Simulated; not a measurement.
# Simulated STM of Ir(100)-p(2x2)-Fe surface alloy, part 2 of 3

Aim: Tersoff-Hamann images and vacuum spectra of Ir(100)-p(2x2)-Fe surface alloy.

Plane-wave DFT, PBE, built-in PAW (the session's first sound run).

So far, work function, upper face (eV): step 2 (relaxing the slab) 5.30.

### Step 3. Images and spectra

This step: plane-wave DFT, PBE, built-in PAW; Tersoff-Hamann images.

In the Tersoff-Hamann model the current follows the density of the states between the Fermi level and the bias, at the tip's place. That density is a faint tail, so the mesh is dense, empty bands are added and converged tightly, and narrow windows give the spectrum.

Input file input.yaml:

```yaml
crystal:
  lattice:
    - [5.4305800795, 0.0, 0.0]
    - [0.0, 5.4305800795, 0.0]
    - [0.0, 0.0, 23.06]
  atoms:
    - { symbol: Ir, position: [0.25, 0.25, 0.3686036427] }
    - { symbol: Ir, position: [0.25, 0.75, 0.3686036427] }
    - { symbol: Ir, position: [0.75, 0.25, 0.3686036427] }
    - { symbol: Ir, position: [0.75, 0.75, 0.3686036427] }
    - { symbol: Ir, position: [0.0, 0.0, 0.4518647008] }
    - { symbol: Ir, position: [0.0, 0.5, 0.4518647008] }
    - { symbol: Ir, position: [0.5, 0.0, 0.4518647008] }
    - { symbol: Ir, position: [0.5, 0.5, 0.4518647008] }
    - { symbol: Ir, position: [0.2510864707, 0.2510864707, 0.5372968434] }
    - { symbol: Ir, position: [0.2510864707, 0.7489135293, 0.5372968434] }
    - { symbol: Ir, position: [0.7489135293, 0.2510864707, 0.5372968434] }
    - { symbol: Ir, position: [0.7489135293, 0.7489135293, 0.5372968434] }
    - { symbol: Ir, position: [0.0, 0.0, 0.6171607188] }
    - { symbol: Ir, position: [0.0, 0.5, 0.6168881856] }
    - { symbol: Ir, position: [0.5, 0.0, 0.6168881856] }
    - { symbol: Fe, position: [0.5, 0.5, 0.6177659684], spin: 3.0 }
magnetization:
  spin_polarized: true
kpoints:
  mp_grid: { grid: [12, 12, 1] }
hamiltonian:
  xc: pbe
scf:
  occupations: { method: fermi_dirac, width: 0.05 }
  convergence: { dr2_threshold: 1.0e-09 }
  n_extra_bands: 31
efield:
  axis: 3
  dipole_correction: true
  ramp_position: 0.97
  ramp_width: 0.06
output:
  band_densities:
    - { e_range: [-0.1, 0] }
    - { e_range: [-0.5, 0] }
    - { e_range: [-1.0, 0] }
    - { e_range: [0, 0.1] }
    - { e_range: [0, 0.5] }
    - { e_range: [0, 1.0] }
    - { e_range: [-2.0, -1.8] }
    - { e_range: [-1.8, -1.6] }
    - { e_range: [-1.6, -1.4] }
    - { e_range: [-1.4, -1.2] }
    - { e_range: [-1.2, -1.0] }
    - { e_range: [-1.0, -0.8] }
    - { e_range: [-0.8, -0.6] }
    - { e_range: [-0.6, -0.4] }
    - { e_range: [-0.4, -0.2] }
    - { e_range: [-0.2, 0.0] }
    - { e_range: [0.0, 0.2] }
    - { e_range: [0.2, 0.4] }
    - { e_range: [0.4, 0.6] }
    - { e_range: [0.6, 0.8] }
    - { e_range: [0.8, 1.0] }
    - { e_range: [1.0, 1.2] }
    - { e_range: [1.2, 1.4] }
    - { e_range: [1.4, 1.6] }
    - { e_range: [1.6, 1.8] }
    - { e_range: [1.8, 2.0] }
  band_residual_tolerance: 0.0001
  dos: { projected: true, e_range: [-5, 4] }
  write_potential: true
  write_density: true
  volumetric_format: npy
```

Command:

```
$ dft run input.yaml --threads 4 --pin off --max-ram 12288MiB --backend cpu --events-out ev --progress --plain --runs-dir out
```

Numbers of over 12 decimals in the logs are rounded to 6 here.

The log of the run:

```text
[...]
Crystal: 16 atoms, lattice volume = 680.067 Å³
Basis set: ecut = 420 eV, 13281 PW (Γ)
Bands: 167, of which v1, the nominal top of the filled ones, is band 136 counted from 1 (135 counted from 0)
Symmetry: 8 space group operations
k-points: 28 of 144
[...]
Starting moments: Σ|m| = 3 μB on 1 of 16 sites
[...]
SCF iter   1: F=—  HF=-183501.741812 eV  |F-HF|=—  |Δ(HF+E_count)|=         —  Δρ=1.99e-2 (↑1.50e-2 ↓1.99e-2)  dr2=9.48e0  dr2_m=5.80e-1  M=3.611 μB ∫|m|=3.997 μB  β_m=1.00  ethr=3.10e-3  p=-0.000 e·Å  D=-9.02e-7 V/Å  ΔV_dip=0.00 eV  dr2_dipole=9.11e-3  V_vac-E_F(+/−)=6.65/6.65 eV  ⟨swp⟩=8.3  Hψ=40245  notcnv=0  defer=160
[...]
SCF iter  16: F=-183499.677913 eV  HF=-183499.677913 eV  |F-HF|=5.82e-11  |Δ(HF+E_count)|=  4.95e-10  Δρ=1.63e-7 (↑1.45e-7 ↓1.63e-7)  dr2=7.47e-10  dr2_m=7.74e-11  M=3.530 μB ∫|m|=4.055 μB  ethr=1.00e-12  p=0.041 e·Å  D=1.10e-2 V/Å  ΔV_dip=-0.25 eV  dr2_dipole=1.15e-14  V_vac-E_F(+/−)=5.32/5.58 eV  ⟨swp⟩=21.0  Hψ=35482  notcnv=0
SCF 1 converged in 16 iterations: F = -183499.677913 eV  dr2 = 7.47e-10
[...]
the search or the solves at the SCF's close seem to have found levels that the self-consistency loop had missed (the run counts 1). By its estimate they hold under 1e-12 electrons; where the run keeps them, the occupations were computed again with them
[...]
NSCF: frozen V_eff on 23 k-points
efield: sawtooth ramp at fractional position 0.9700 (kept from the solve that this one continues, or follows in the run), width 0.0600; the density the first Hamiltonian is built on has a dipole p = 0.041 e·Å; the dipole correction subtracts the counter field D = 1.10e-2 V/Å, which shifts the + side's vacuum level by -0.25 eV against the − side's; the planar-averaged density in the ramp window peaks in size at 5.3e-6 e/Å³
SCF converged after 16 iterations
Magnetization: 3.5301 μB (137.2651 up, 133.7349 down)
Absolute magnetization: 4.0675 μB (∫|ρ↑−ρ↓|, with the PAW one-centre terms)
[...]
Per-site moments (μB) at R_I (Å): [(0.061754, 1.120057), (0.061754, 1.120057), (0.061754, 1.120057), (0.061754, 1.120057), (-0.077953, 1.120057), (-0.000923028, 1.120057), (-0.000923028, 1.120057), (0.00518848, 1.120057), (0.025256, 1.095657), (0.025256, 1.095657), (0.025256, 1.095657), (0.025256, 1.095657), (0.028328, 1.099932), (0.093981, 1.095657), (0.093981, 1.095657), (2.978164, 1.098966)]
Free energy (F): -183499.677913 eV
[...]
Internal energy: -183499.499786 eV  (E = F + TS)
E sigma→0 (E₀):  -183499.588849 eV
Entropy (-TS):   -0.178127 eV (-11.133 meV/atom)
Fermi energy:    4.690527 eV
Dipole field:    D = 0.011017 V/Å  (p = 0.041404 e·Å, saw-weighted, corrected)
Work function:   Φ+ = 5.3215 eV   Φ− = 5.5755 eV
[...]
--- Band table (eV; the first three rows and the last of 56) ---
  k-point 0 ↑: bands = [... 132 lower, 4.7925, 4.7949, 4.9201, 5.1006, 5.1635, 5.3034, 5.3200, 5.3200, ... 27 higher]
  k-point 1 ↑: bands = [... 132 lower, 4.8157, 4.8509, 4.9456, 5.0721, 5.1825, 5.2477, 5.3054, 5.3242, ... 27 higher]
  k-point 2 ↑: bands = [... 132 lower, 4.7664, 4.8130, 4.8517, 4.9089, 5.0555, 5.1269, 5.1498, 5.2235, ... 27 higher]
  k-point 27 ↓: bands = [... 132 lower, 3.7670, 3.9493, 4.1279, 4.1813, 4.4918, 4.5115, 4.5115, 4.6287, ... 27 higher]
--- Band densities, each state counted as filled ---
  window                                       electrons  max residual (eV)  cut levels
  e_range: [-0.1, 0]                 1.173611 + 1.062500             3.3e-6           0
  e_range: [-0.5, 0]                 5.722222 + 5.243056             3.3e-6           0
  e_range: [-1, 0]                 11.118056 + 10.944444             3.3e-6           0
  e_range: [0, 0.1]                  1.041667 + 1.180556             1.7e-5           0
  e_range: [0, 0.5]                  4.319444 + 5.361111             2.7e-5           0
  e_range: [0, 1]                  10.194444 + 11.062500             3.5e-5           0
  e_range: [-2, -1.8]                2.548611 + 2.354167             1.4e-6           0
  e_range: [-1.8, -1.6]              1.986111 + 2.180556             1.8e-6           0
  e_range: [-1.6, -1.4]              1.909722 + 1.798611             1.5e-6           0
  e_range: [-1.4, -1.2]              2.000000 + 1.916667             1.6e-6           0
  e_range: [-1.2, -1]                2.145833 + 2.368056             1.4e-6           0
  e_range: [-1, -0.8]                2.340278 + 2.180556             2.2e-6           0
  e_range: [-0.8, -0.6]              2.118056 + 2.423611             2.2e-6           0
  e_range: [-0.6, -0.4]              1.916667 + 2.166667             2.2e-6           0
  e_range: [-0.4, -0.2]              2.479167 + 1.895833             2.3e-6           0
  e_range: [-0.2, 0]                 2.263889 + 2.277778             3.3e-6           0
  e_range: [0, 0.2]                  1.993056 + 2.208333             2.7e-5           0
  e_range: [0.2, 0.4]                1.645833 + 1.930556             2.7e-5           0
  e_range: [0.4, 0.6]                1.652778 + 2.347222             3.4e-5           0
  e_range: [0.6, 0.8]                2.500000 + 2.555556             3.5e-5           0
  e_range: [0.8, 1]                  2.402778 + 2.020833             3.3e-5           0
  e_range: [1, 1.2]                  1.708333 + 2.902778             2.4e-5           0
  e_range: [1.2, 1.4]                0.784722 + 1.770833             1.9e-5           0
  e_range: [1.4, 1.6]                0.743056 + 0.812500             3.1e-5           0
  e_range: [1.6, 1.8]                0.604167 + 0.847222             9.2e-6           0
  e_range: [1.8, 2]                  0.444444 + 0.506944             6.6e-6           0
```

Elapsed: 6.2 min, on 4 threads of AMD EPYC 9R14 (Zen 4), shared host; peak memory 6.9 GiB; 24 min of CPU time.

This step gave:

| Property | Result |
| --- | --- |
| energy at zero smearing | -183499.5888 eV |
| total moment | 3.530 μB |
| work function, upper face | 5.321 eV |
| work function, lower face | 5.575 eV |
| dipole along the normal | 0.04140 e·Å |
| decay constant at -0.1 V | 1.258 Å⁻¹ |
| decay constant at -0.5 V | 1.253 Å⁻¹ |
| decay constant at -1 V | 1.277 Å⁻¹ |
| decay constant at +0.1 V | 1.215 Å⁻¹ |
| decay constant at +0.5 V | 1.220 Å⁻¹ |
| decay constant at +1 V | 1.170 Å⁻¹ |
| step between the vacuum levels | -0.2540 eV |

Tip height over the top atom over a1 and a2. Constant current at the density 1.216e-05 e/Å^3, sample bias +0.1 V, tip polarisation 0.4 along the up spin.

Values in Å, 12 rows by 16 columns, each cell a mean:
```
3.55 3.54 3.52 3.51 3.50 3.51 3.53 3.55 3.56 3.55 3.53 3.51 3.50 3.51 3.53 3.54
3.53 3.52 3.50 3.48 3.48 3.49 3.51 3.53 3.53 3.52 3.50 3.49 3.48 3.49 3.50 3.52
3.51 3.50 3.48 3.46 3.45 3.46 3.48 3.49 3.50 3.49 3.48 3.46 3.46 3.47 3.49 3.50
3.52 3.51 3.50 3.47 3.46 3.45 3.46 3.46 3.47 3.46 3.45 3.45 3.46 3.48 3.50 3.52
3.55 3.54 3.52 3.50 3.47 3.46 3.45 3.45 3.45 3.45 3.45 3.46 3.48 3.50 3.53 3.54
3.57 3.56 3.54 3.52 3.49 3.46 3.45 3.45 3.44 3.45 3.45 3.47 3.49 3.52 3.54 3.56
3.56 3.55 3.53 3.51 3.48 3.46 3.45 3.45 3.45 3.45 3.45 3.46 3.49 3.51 3.54 3.55
3.53 3.52 3.51 3.48 3.46 3.45 3.45 3.46 3.46 3.46 3.45 3.45 3.47 3.49 3.51 3.53
3.51 3.50 3.48 3.46 3.45 3.45 3.47 3.48 3.48 3.48 3.46 3.45 3.45 3.47 3.49 3.50
3.52 3.51 3.49 3.47 3.47 3.48 3.50 3.51 3.52 3.51 3.49 3.47 3.47 3.48 3.49 3.51
3.54 3.53 3.52 3.50 3.49 3.50 3.53 3.54 3.55 3.54 3.52 3.50 3.49 3.50 3.52 3.54
3.56 3.55 3.53 3.51 3.51 3.52 3.54 3.56 3.57 3.56 3.54 3.52 3.51 3.52 3.54 3.55
```
Columns: a1 from 0 to 0.95; rows upwards: a2 from 0 to 0.95.

Tip height over the top atom over a1 and a2. Constant current at the density 5.572e-05 e/Å^3, sample bias +0.5 V, tip polarisation 0.4 along the up spin.

Ten even steps from '_' (3.43 Å) to '@' (3.61 Å):
```
====--::::::==**%%@@@@@@%%**==::::::--==
==----::..::--++##%%%%%%##++--::..::----
--::::..__..::==++######++==::..__..::::
::::..______..::==++++++==::..______..::
--::::..______..::--==--::..______..::::
====--::..______..::::::..______..::--==
****++==::..____..........____..::==++**
%%%%##++==::....__________....::==++##%%
@@@@%%##++--::..__________..::--++##%%@@
@@@@%%##++==::..__________..::==++##%%@@
@@@@%%##++--::..__________..::--++##%%@@
%%%%##++==::....__________....::==++##%%
****++==::..____..........____..::==++**
====--::..______..::::::..______..::--==
--::::..______..::--==--::..______..::::
::::..______..::==++++++==::..______..::
--::::..__..::==++######++==::..__..::::
==----::..::--++##%%%%%%##++--::..::----
====--::::::==**%%@@@@@@%%**==::::::--==
++====--::--==**%%@@@@@@%%**==--::--====
```
Columns: a1 from 0 to 0.95; rows upwards: a2 from 0 to 0.95.

Tip height over the top atom over a1 and a2. Constant current at the density 1.390e-04 e/Å^3, sample bias +1 V, tip polarisation 0.4 along the up spin.

Values in Å, 12 rows by 16 columns, each cell a mean:
```
3.48 3.48 3.46 3.46 3.47 3.51 3.54 3.57 3.58 3.57 3.54 3.50 3.46 3.46 3.47 3.48
3.47 3.46 3.45 3.44 3.45 3.48 3.52 3.55 3.56 3.54 3.51 3.48 3.45 3.44 3.45 3.46
3.47 3.46 3.45 3.44 3.44 3.46 3.49 3.52 3.52 3.51 3.49 3.46 3.44 3.44 3.45 3.46
3.51 3.51 3.49 3.47 3.46 3.47 3.49 3.50 3.51 3.50 3.48 3.47 3.46 3.47 3.49 3.51
3.56 3.55 3.54 3.51 3.49 3.49 3.50 3.51 3.51 3.50 3.50 3.49 3.50 3.52 3.54 3.56
3.59 3.58 3.56 3.54 3.51 3.51 3.51 3.51 3.51 3.51 3.51 3.51 3.52 3.54 3.57 3.58
3.58 3.57 3.55 3.53 3.51 3.50 3.50 3.51 3.51 3.51 3.50 3.50 3.51 3.53 3.55 3.57
3.53 3.52 3.51 3.49 3.47 3.48 3.49 3.50 3.51 3.50 3.49 3.48 3.48 3.49 3.51 3.53
3.49 3.48 3.46 3.45 3.45 3.46 3.49 3.51 3.51 3.50 3.48 3.46 3.44 3.45 3.46 3.48
3.47 3.46 3.44 3.43 3.45 3.47 3.51 3.53 3.54 3.53 3.50 3.47 3.44 3.44 3.45 3.46
3.48 3.47 3.46 3.45 3.46 3.50 3.53 3.56 3.57 3.56 3.53 3.49 3.46 3.45 3.46 3.47
3.49 3.48 3.47 3.46 3.48 3.51 3.55 3.58 3.59 3.58 3.55 3.51 3.47 3.46 3.47 3.49
```
Columns: a1 from 0 to 0.95; rows upwards: a2 from 0 to 0.95.

Tip height over the top atom over a1 and a2. Constant current at the density 8.751e-05 e/Å^3, sample bias -0.5 V, tip polarisation 0.4 along the up spin.

Ten even steps from '0' (3.29 Å) to '9' (3.66 Å):
```
99988776777776778899
99887666666666667889
88876655555555566788
88766544444444456678
77665433333333345667
77654322222222234567
76654321111111234566
77654321000001234567
77654321000001234567
77654321000001234567
77654321000001234567
77654321000001234567
76654321111111234566
77654322222222234567
77665433333333345667
88766544444444456678
88876655555555566788
99887666666666667889
99988776777776778899
99988777777777778899
```
Columns: a1 from 0 to 0.95; rows upwards: a2 from 0 to 0.95.

Density over a1 and a2. Constant height 3.5 Å over the top atom, sample bias +0.1 V, tip polarisation 0.4 along the up spin.

Values in units of 1e-5 e/Å³, 12 rows by 16 columns, each cell a mean:
```
1.4 1.4 1.3 1.2 1.2 1.3 1.3 1.4 1.4 1.4 1.3 1.2 1.2 1.2 1.3 1.4
1.3 1.3 1.2 1.2 1.2 1.2 1.2 1.3 1.3 1.3 1.2 1.2 1.1 1.2 1.2 1.3
1.2 1.2 1.2 1.1 1.1 1.1 1.2 1.2 1.2 1.2 1.1 1.1 1.1 1.1 1.2 1.2
1.3 1.3 1.2 1.1 1.1 1.1 1.1 1.1 1.1 1.1 1.1 1.1 1.1 1.2 1.2 1.3
1.4 1.3 1.3 1.2 1.1 1.1 1.1 1.1 1.1 1.1 1.1 1.1 1.2 1.2 1.3 1.4
1.4 1.4 1.3 1.3 1.2 1.1 1.1 1.1 1.1 1.1 1.1 1.1 1.2 1.3 1.4 1.4
1.4 1.4 1.3 1.2 1.2 1.1 1.1 1.1 1.1 1.1 1.1 1.1 1.2 1.3 1.3 1.4
1.3 1.3 1.2 1.2 1.1 1.1 1.1 1.1 1.1 1.1 1.1 1.1 1.1 1.2 1.2 1.3
1.2 1.2 1.2 1.1 1.1 1.1 1.1 1.2 1.2 1.1 1.1 1.1 1.1 1.1 1.2 1.2
1.3 1.2 1.2 1.1 1.1 1.2 1.2 1.3 1.3 1.3 1.2 1.1 1.1 1.2 1.2 1.3
1.4 1.3 1.3 1.2 1.2 1.2 1.3 1.4 1.4 1.3 1.3 1.2 1.2 1.2 1.3 1.3
1.4 1.4 1.3 1.3 1.2 1.3 1.3 1.4 1.4 1.4 1.3 1.3 1.2 1.3 1.3 1.4
```
Columns: a1 from 0 to 0.95; rows upwards: a2 from 0 to 0.95.

Table of local density of states 4 A over the top atom by energy, zero at the Fermi level; values in e/(Å³ eV):

| energy (eV) | mean over the cell | over Fe (atom 16) | over Ir (atom 13) |
| --- | --- | --- | --- |
| -1.90 | 7.2e-6 | 1.0e-5 | 6.2e-6 |
| -1.70 | 7.2e-6 | 9.5e-6 | 5.8e-6 |
| -1.50 | 8.1e-6 | 1.1e-5 | 8.6e-6 |
| -1.30 | 1.1e-5 | 1.2e-5 | 1.2e-5 |
| -1.10 | 2.9e-5 | 2.2e-5 | 2.8e-5 |
| -0.90 | 2.9e-5 | 2.6e-5 | 1.9e-5 |
| -0.70 | 3.2e-5 | 1.9e-5 | 4.8e-5 |
| -0.50 | 5.5e-5 | 2.8e-5 | 8.9e-5 |
| -0.30 | 5.4e-5 | 3.7e-5 | 7.8e-5 |
| -0.10 | 4.1e-5 | 2.7e-5 | 4.7e-5 |
| -0.05 | 4.0e-5 | 2.8e-5 | 4.6e-5 |
| 0.05 | 3.6e-5 | 3.1e-5 | 3.8e-5 |
| 0.10 | 3.7e-5 | 3.1e-5 | 3.4e-5 |
| 0.30 | 2.7e-5 | 2.4e-5 | 2.5e-5 |
| 0.50 | 4.4e-5 | 4.3e-5 | 4.3e-5 |
| 0.70 | 6.7e-5 | 7.6e-5 | 6.6e-5 |
| 0.90 | 4.5e-5 | 6.4e-5 | 3.0e-5 |
| 1.10 | 3.6e-5 | 3.9e-5 | 4.0e-5 |
| 1.30 | 5.6e-5 | 6.6e-5 | 5.3e-5 |
| 1.50 | 4.5e-5 | 5.0e-5 | 4.4e-5 |
| 1.70 | 8.2e-5 | 8.7e-5 | 8.0e-5 |
| 1.90 | 6.6e-5 | 6.7e-5 | 6.1e-5 |

Spin polarisation of the vacuum states at 4 A against energy, zero at the Fermi level:

| energy (eV) | mean over the cell | over Fe (atom 16) | over Ir (atom 13) |
| --- | --- | --- | --- |
| -1.90 | 0.492 | 0.737 | 0.333 |
| -1.70 | 0.169 | 0.571 | 0.0150 |
| -1.50 | 0.191 | 0.430 | 0.0655 |
| -1.30 | -0.0145 | 0.448 | -0.285 |
| -1.10 | -0.247 | -0.127 | -0.240 |
| -0.90 | 0.133 | 0.141 | 0.169 |
| -0.70 | 0.0293 | 0.224 | -0.0497 |
| -0.50 | -0.225 | 0.0245 | -0.294 |
| -0.30 | 0.0886 | 0.0548 | 0.161 |
| -0.10 | -0.0266 | -0.0890 | 0.198 |
| -0.05 | 0.0516 | 0.0327 | 0.422 |
| 0.05 | 0.0256 | 0.125 | 0.157 |
| 0.10 | -0.0121 | 0.0800 | 0.198 |
| 0.30 | 0.0490 | 0.0632 | 0.204 |
| 0.50 | -0.115 | -0.202 | 0.0539 |
| 0.70 | 0.00527 | -0.166 | -7.9e-5 |
| 0.90 | -0.112 | -0.371 | -0.00353 |
| 1.10 | -0.0855 | -0.410 | 0.00209 |
| 1.30 | -0.0618 | -0.144 | -0.0544 |
| 1.50 | 0.201 | 0.263 | 0.119 |
| 1.70 | 0.0167 | 0.0836 | 0.0183 |
| 1.90 | -0.0920 | -0.191 | -0.186 |

States from 0 to 0.5 eV. Table of planar mean of the window's density by height over the top atom:

| height over the top atom (Å) | planar mean of the window's density (e/Å³) |
| --- | --- |
| 1.50 | 0.00670 |
| 1.75 | 0.00379 |
| 2.00 | 0.00209 |
| 2.25 | 0.00114 |
| 2.50 | 6.3e-4 |
| 2.75 | 3.4e-4 |
| 3.00 | 1.9e-4 |
| 3.25 | 1.0e-4 |
| 3.50 | 5.6e-5 |
| 3.75 | 3.1e-5 |
| 4.00 | 1.7e-5 |
| 4.25 | 9.0e-6 |
| 4.50 | 4.9e-6 |
| 4.75 | 2.6e-6 |
| 5.00 | 1.4e-6 |
| 5.25 | 7.7e-7 |
| 5.50 | 4.2e-7 |
| 5.75 | 2.3e-7 |
| 6.00 | 1.2e-7 |
| 6.25 | 6.7e-8 |
| 6.50 | 3.6e-8 |
| 6.75 | 2.0e-8 |
| 7.00 | 1.1e-8 |

Projected DOS per atom over height of the atomic layer and energy from the Fermi level. Layers: Ir4 Ir4 Ir4 FeIr3 from below.

Ten even steps from '_' (0.13 states/eV) to '@' (1.98 states/eV), each cell a mean:
```
________
________
________
________
________
..____..
::----++
**##**##
++++++**
##++==##
%%++==##
%%====##
##====%%
##====**
@@++==@@
%%----%%
++----%%
%%@@@@@@
++**++++
==++++--
==++++==
========
```
Columns: height of the atomic layer (Å) from 8.5 to 14.2; rows upwards: energy from the Fermi level (eV) from -4.97 to 3.92.

Site moment by atom:

| atom | site moment (μB) |
| --- | --- |
| Ir1 | 0.06 |
| Ir2 | 0.06 |
| Ir3 | 0.06 |
| Ir4 | 0.06 |
| Ir5 | -0.08 |
| Ir6 | 0.00 |
| Ir7 | 0.00 |
| Ir8 | 0.01 |
| Ir9 | 0.03 |
| Ir10 | 0.03 |
| Ir11 | 0.03 |
| Ir12 | 0.03 |
| Ir13 | 0.03 |
| Ir14 | 0.09 |
| Ir15 | 0.09 |
| Fe16 | 2.98 |

Spin density in the ca plane at fractional y = 0.500, with atoms of Ir and Fe within 0.2 Å of it.

Ten even steps from '0' (0.0 e/Å³) to '9' (6.1 e/Å³), each cell a mean:
```
00000000000000000000000000000000000000000000
00000000000000000000000000000000000000000000
00000000000000000000000000000000000000000000
00000000000000000000000000000000000000000000
00000000000000000000000000000000000000000000
00000000000000000000012100000000000000000000
00000000000000000000049510000000000000000000
00000000000000000000026300000000000000000000
00000000000000000000000000000000000000000000
00000000000000000000000000000000000000000000
00000000000000000000000000000000000000000000
00000000000000000000000000000000000000000000
00000000000000000000000000000000000000000000
00000000000000000000000000000000000000000000
```
Columns run along c (16.0 Å, from fractional 0.27 to 0.96 of the cell), rows up along a (5.4 Å). Atoms in or near the plane, at fractional coordinates: Ir at (0.45, 0.00), Ir at (0.45, 0.50), Ir at (0.62, 0.00), Fe at (0.62, 0.50).

(Continued in part 3 of 3.)

[Logs are printed without paths, hosts, clocks, repeated set-up lines and the standing remarks that a program may print on its own settings, such as how far it seeks lower states.]

[Hosts, paths, dates, database ids (printed as entryN), source tags and the programs' standing remarks are cut or masked in the printed files.]
